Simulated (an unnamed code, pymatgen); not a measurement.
# Simulating diffraction from Li3Cr

Aim: the powder lines of Li3Cr, from the structure by a short script. The structure is made up (other elements in a known structure type) and was relaxed with DFT (PBEsol) in that symmetry; it need not be stable.

Library: pymatgen 2026.9.24; kinematic powder X-ray diffraction, neutral independent atoms without anomalous dispersion, Lorentz-polarisation factor of an unpolarised beam without monochromator.

## Run 1: X-rays of λ = 1.2398 Å

File run.py:

```python
from pymatgen.analysis.diffraction.xrd import XRDCalculator
from pymatgen.core import Lattice, Structure

s = Structure.from_spacegroup(
    "P-6m2", Lattice.hexagonal(2.55792, 9.79829),
    ["Cr", "Li", "Li"],
    [[0, 0, 0],
     [1/3, 2/3, 0.76568],
     [0, 0, 0.5]], tol=1e-3)
print(s.composition.formula, "|", len(s), "sites | density %.3f g/cm^3" % s.density)
calc = XRDCalculator(wavelength=1.2398)
pat = calc.get_pattern(s, two_theta_range=(10, 80))
print("two_theta,d_spacing,intensity,reflections")
for tt, d, i, hkls in zip(pat.x, pat.d_hkls, pat.y, pat.hkls):
    if i < 0.1:
        continue
    print(f"{tt:.3f},{d:.4f},{i:.2f}," + " ".join("(" + " ".join(map(str, h["hkl"])) + ")x%d" % h["multiplicity"] for h in hkls))
```

```console
$ python run.py
```

```text
Li3 Cr1 | 4 sites | density 2.178 g/cm^3
two_theta,d_spacing,intensity,reflections
14.539,4.8991,100.00,(0 0 0 2)x2
21.882,3.2661,32.19,(0 0 0 3)x2
29.318,2.4496,32.12,(0 0 0 4)x2
32.501,2.2152,45.13,(1 0 -1 0)x6
33.345,2.1607,64.92,(1 0 -1 1)x12
35.771,2.0185,94.69,(1 0 -1 2)x12
36.882,1.9597,9.75,(0 0 0 5)x2
39.526,1.8333,40.90,(1 0 -1 3)x12
44.332,1.6430,33.54,(1 0 -1 4)x12
44.617,1.6330,4.56,(0 0 0 6)x2
49.965,1.4678,15.39,(1 0 -1 5)x12
52.573,1.3998,1.72,(0 0 0 7)x2
56.276,1.3145,20.06,(1 0 -1 6)x12
57.984,1.2790,10.75,(2 -1 -1 0)x6
58.524,1.2682,10.17,(2 -1 -1 1)x12
60.124,1.2375,8.91,(2 -1 -1 2)x12
60.813,1.2248,2.73,(0 0 0 8)x2
62.735,1.1909,6.62,(2 -1 -1 3)x12
63.184,1.1833,8.62,(1 0 -1 7)x12
66.293,1.1337,12.76,(2 -1 -1 4)x12
68.066,1.1076,3.61,(2 0 -2 0)x6
68.560,1.1006,5.43,(2 0 -2 1)x12
69.416,1.0887,1.21,(0 0 0 9)x2
70.031,1.0803,9.25,(2 0 -2 2)x12
70.667,1.0719,6.59,(1 0 -1 8)x12
70.730,1.0710,6.06,(2 -1 -1 5)x12
72.453,1.0489,4.89,(2 0 -2 3)x12
75.792,1.0092,5.02,(2 0 -2 4)x12
75.998,1.0069,4.20,(2 -1 -1 6)x12
78.494,0.9798,0.70,(0 0 0 10)x2
78.758,0.9771,3.01,(1 0 -1 9)x12
```

Time and hardware: 1.6 s on 4 threads of Intel(R) Xeon(R) Platinum 8259CL CPU @ 2.50GHz (Skylake/Cascade Lake), with other jobs on the host, peak memory 0.18 GiB.

31 lines are printed; the strongest is 002 at 14.54° (d = 4.899 Å).

## Run 2: X-rays of λ = 1.2398 Å

Changes to run.py:

```diff
@@ -6 +6 @@
-    ["Cr", "Li", "Li"],
+    [{"Cr": 0.98, "Li": 0.02}, {"Li": 0.99, "Cr": 0.01}, "Li"],
```

```console
$ python run.py
```

```text
Li3 Cr1 | 4 sites | density 2.178 g/cm^3
two_theta,d_spacing,intensity,reflections
14.539,4.8991,98.57,(0 0 0 2)x2
21.882,3.2661,32.53,(0 0 0 3)x2
29.318,2.4496,34.24,(0 0 0 4)x2
32.501,2.2152,45.96,(1 0 -1 0)x6
33.345,2.1607,66.44,(1 0 -1 1)x12
35.771,2.0185,100.00,(1 0 -1 2)x12
36.882,1.9597,10.22,(0 0 0 5)x2
39.526,1.8333,42.28,(1 0 -1 3)x12
44.332,1.6430,34.21,(1 0 -1 4)x12
44.617,1.6330,4.53,(0 0 0 6)x2
49.965,1.4678,15.63,(1 0 -1 5)x12
52.573,1.3998,1.70,(0 0 0 7)x2
56.276,1.3145,21.12,(1 0 -1 6)x12
57.984,1.2790,11.48,(2 -1 -1 0)x6
58.524,1.2682,10.49,(2 -1 -1 1)x12
60.124,1.2375,8.78,(2 -1 -1 2)x12
60.813,1.2248,2.89,(0 0 0 8)x2
62.735,1.1909,6.68,(2 -1 -1 3)x12
63.184,1.1833,9.00,(1 0 -1 7)x12
66.293,1.1337,13.60,(2 -1 -1 4)x12
68.066,1.1076,3.68,(2 0 -2 0)x6
68.560,1.1006,5.55,(2 0 -2 1)x12
69.416,1.0887,1.29,(0 0 0 9)x2
70.031,1.0803,9.77,(2 0 -2 2)x12
70.667,1.0719,6.74,(1 0 -1 8)x12
70.730,1.0710,6.35,(2 -1 -1 5)x12
72.453,1.0489,5.06,(2 0 -2 3)x12
75.792,1.0092,5.11,(2 0 -2 4)x12
75.998,1.0069,4.17,(2 -1 -1 6)x12
78.494,0.9798,0.71,(0 0 0 10)x2
78.758,0.9771,3.04,(1 0 -1 9)x12
```

It took 1.6 s on 4 threads of Intel(R) Xeon(R) Platinum 8259CL CPU @ 2.50GHz (Skylake/Cascade Lake), with other jobs on the host, peak memory 0.18 GiB.

31 lines are printed; the strongest is 102 at 35.77° (d = 2.018 Å), with Cr on site 1 exchanged with Li on site 2, x = 0.02.

## Run 3: X-rays of λ = 1.2398 Å

Changes to run.py:

```diff
@@ -6 +6 @@
-    [{"Cr": 0.98, "Li": 0.02}, {"Li": 0.99, "Cr": 0.01}, "Li"],
+    [{"Cr": 0.85, "Li": 0.15}, {"Li": 0.925, "Cr": 0.075}, "Li"],
```

```console
$ python run.py
```

```text
Li3 Cr1 | 4 sites | density 2.178 g/cm^3
two_theta,d_spacing,intensity,reflections
14.539,4.8991,56.60,(0 0 0 2)x2
21.882,3.2661,23.15,(0 0 0 3)x2
29.318,2.4496,36.07,(0 0 0 4)x2
32.501,2.2152,35.85,(1 0 -1 0)x6
33.345,2.1607,52.45,(1 0 -1 1)x12
35.771,2.0185,100.00,(1 0 -1 2)x12
36.882,1.9597,9.59,(0 0 0 5)x2
39.526,1.8333,36.09,(1 0 -1 3)x12
44.332,1.6430,26.86,(1 0 -1 4)x12
44.617,1.6330,2.82,(0 0 0 6)x2
49.965,1.4678,11.71,(1 0 -1 5)x12
52.573,1.3998,1.00,(0 0 0 7)x2
56.276,1.3145,20.62,(1 0 -1 6)x12
57.984,1.2790,12.27,(2 -1 -1 0)x6
58.524,1.2682,8.74,(2 -1 -1 1)x12
60.124,1.2375,5.04,(2 -1 -1 2)x12
60.813,1.2248,2.92,(0 0 0 8)x2
62.735,1.1909,4.75,(2 -1 -1 3)x12
63.184,1.1833,8.31,(1 0 -1 7)x12
66.293,1.1337,14.33,(2 -1 -1 4)x12
68.066,1.1076,2.88,(2 0 -2 0)x6
68.560,1.1006,4.38,(2 0 -2 1)x12
69.416,1.0887,1.31,(0 0 0 9)x2
70.031,1.0803,9.77,(2 0 -2 2)x12
70.667,1.0719,5.31,(1 0 -1 8)x12
70.730,1.0710,5.96,(2 -1 -1 5)x12
72.453,1.0489,4.31,(2 0 -2 3)x12
75.792,1.0092,3.99,(2 0 -2 4)x12
75.998,1.0069,2.59,(2 -1 -1 6)x12
78.494,0.9798,0.50,(0 0 0 10)x2
78.758,0.9771,2.24,(1 0 -1 9)x12
```

Time and hardware: 1.6 s on 4 threads of Intel(R) Xeon(R) Platinum 8259CL CPU @ 2.50GHz (Skylake/Cascade Lake), with other jobs on the host, peak memory 0.18 GiB.

31 lines are printed; the strongest is 102 at 35.77° (d = 2.018 Å), with Cr on site 1 exchanged with Li on site 2, x = 0.15.

## Run 4: X-rays of λ = 1.2398 Å

Changes to run.py:

```diff
@@ -6 +6 @@
-    [{"Cr": 0.85, "Li": 0.15}, {"Li": 0.925, "Cr": 0.075}, "Li"],
+    [{"Cr": 0.75, "Li": 0.25}, {"Li": 0.875, "Cr": 0.125}, "Li"],
```

```console
$ python run.py
```

```text
Li3 Cr1 | 4 sites | density 2.178 g/cm^3
two_theta,d_spacing,intensity,reflections
14.539,4.8991,30.53,(0 0 0 2)x2
21.882,3.2661,16.46,(0 0 0 3)x2
29.318,2.4496,37.12,(0 0 0 4)x2
32.501,2.2152,29.63,(1 0 -1 0)x6
33.345,2.1607,41.75,(1 0 -1 1)x12
35.771,2.0185,100.00,(1 0 -1 2)x12
36.882,1.9597,8.98,(0 0 0 5)x2
39.526,1.8333,31.11,(1 0 -1 3)x12
44.332,1.6430,22.17,(1 0 -1 4)x12
44.617,1.6330,1.69,(0 0 0 6)x2
49.965,1.4678,8.98,(1 0 -1 5)x12
52.573,1.3998,0.55,(0 0 0 7)x2
56.276,1.3145,20.17,(1 0 -1 6)x12
57.984,1.2790,12.77,(2 -1 -1 0)x6
58.524,1.2682,7.34,(2 -1 -1 1)x12
60.124,1.2375,2.72,(2 -1 -1 2)x12
60.813,1.2248,2.91,(0 0 0 8)x2
62.735,1.1909,3.37,(2 -1 -1 3)x12
63.184,1.1833,7.75,(1 0 -1 7)x12
66.293,1.1337,14.75,(2 -1 -1 4)x12
68.066,1.1076,2.39,(2 0 -2 0)x6
68.560,1.1006,3.49,(2 0 -2 1)x12
69.416,1.0887,1.31,(0 0 0 9)x2
70.031,1.0803,9.78,(2 0 -2 2)x12
70.667,1.0719,4.31,(1 0 -1 8)x12
70.730,1.0710,5.58,(2 -1 -1 5)x12
72.453,1.0489,3.72,(2 0 -2 3)x12
75.792,1.0092,3.28,(2 0 -2 4)x12
75.998,1.0069,1.55,(2 -1 -1 6)x12
78.494,0.9798,0.35,(0 0 0 10)x2
78.758,0.9771,1.75,(1 0 -1 9)x12
```

Run time: 1.6 s on 4 threads of Intel(R) Xeon(R) Platinum 8259CL CPU @ 2.50GHz (Skylake/Cascade Lake) (shared host), peak memory 0.18 GiB.

31 lines are printed; the strongest is 102 at 35.77° (d = 2.018 Å), with Cr on site 1 exchanged with Li on site 2, x = 0.25.

## Run 5: X-rays of λ = 1.2398 Å

Changes to run.py:

```diff
@@ -6 +6 @@
-    [{"Cr": 0.75, "Li": 0.25}, {"Li": 0.875, "Cr": 0.125}, "Li"],
+    [{"Cr": 0.6, "Li": 0.4}, {"Li": 0.8, "Cr": 0.2}, "Li"],
```

```console
$ python run.py
```

```text
Li3 Cr1 | 4 sites | density 2.178 g/cm^3
two_theta,d_spacing,intensity,reflections
14.539,4.8991,5.50,(0 0 0 2)x2
21.882,3.2661,8.04,(0 0 0 3)x2
29.318,2.4496,37.93,(0 0 0 4)x2
32.501,2.2152,23.82,(1 0 -1 0)x6
33.345,2.1607,26.78,(1 0 -1 1)x12
35.771,2.0185,100.00,(1 0 -1 2)x12
36.882,1.9597,7.87,(0 0 0 5)x2
39.526,1.8333,23.68,(1 0 -1 3)x12
44.332,1.6430,17.35,(1 0 -1 4)x12
44.617,1.6330,0.49,(0 0 0 6)x2
49.965,1.4678,5.69,(1 0 -1 5)x12
52.573,1.3998,0.11,(0 0 0 7)x2
56.276,1.3145,19.39,(1 0 -1 6)x12
57.984,1.2790,13.27,(2 -1 -1 0)x6
58.524,1.2682,5.26,(2 -1 -1 1)x12
60.124,1.2375,0.49,(2 -1 -1 2)x12
60.813,1.2248,2.82,(0 0 0 8)x2
62.735,1.1909,1.63,(2 -1 -1 3)x12
63.184,1.1833,6.92,(1 0 -1 7)x12
66.293,1.1337,15.08,(2 -1 -1 4)x12
68.066,1.1076,1.93,(2 0 -2 0)x6
68.560,1.1006,2.24,(2 0 -2 1)x12
69.416,1.0887,1.28,(0 0 0 9)x2
70.031,1.0803,9.78,(2 0 -2 2)x12
70.667,1.0719,3.10,(1 0 -1 8)x12
70.730,1.0710,4.89,(2 -1 -1 5)x12
72.453,1.0489,2.83,(2 0 -2 3)x12
75.792,1.0092,2.54,(2 0 -2 4)x12
75.998,1.0069,0.45,(2 -1 -1 6)x12
78.494,0.9798,0.16,(0 0 0 10)x2
78.758,0.9771,1.29,(1 0 -1 9)x12
```

It took 1.5 s on 4 threads of Intel(R) Xeon(R) Platinum 8259CL CPU @ 2.50GHz (Skylake/Cascade Lake) (shared host), peak memory 0.18 GiB.

31 lines are printed; the strongest is 102 at 35.77° (d = 2.018 Å), with Cr on site 1 exchanged with Li on site 2, x = 0.4.

**Reading.** The cell of run 1 is hexagonal, P-6m2. In the true structure no condition holds for general hkl: the lattice is primitive. The space group sets no further condition on zones or rows. Absences alone leave P3, P-3, P312, P321, P3m1, P31m, P-31m, P-3m1, P6, P-6, P6/m, P622, P6mm, P-6m2, P-62m and P6/mmm; intensities must choose among them. pymatgen writes hexagonal indices with four numbers and prints one member of each family of equal d, which need not be the member that the centring allows; its multiplicities count absent members too.

[Logs are printed without paths, hosts, clocks, repeated set-up lines and the standing remarks that a program may print on its own settings, such as how far it seeks lower states.]

[A formula made up here can match a known compound.]
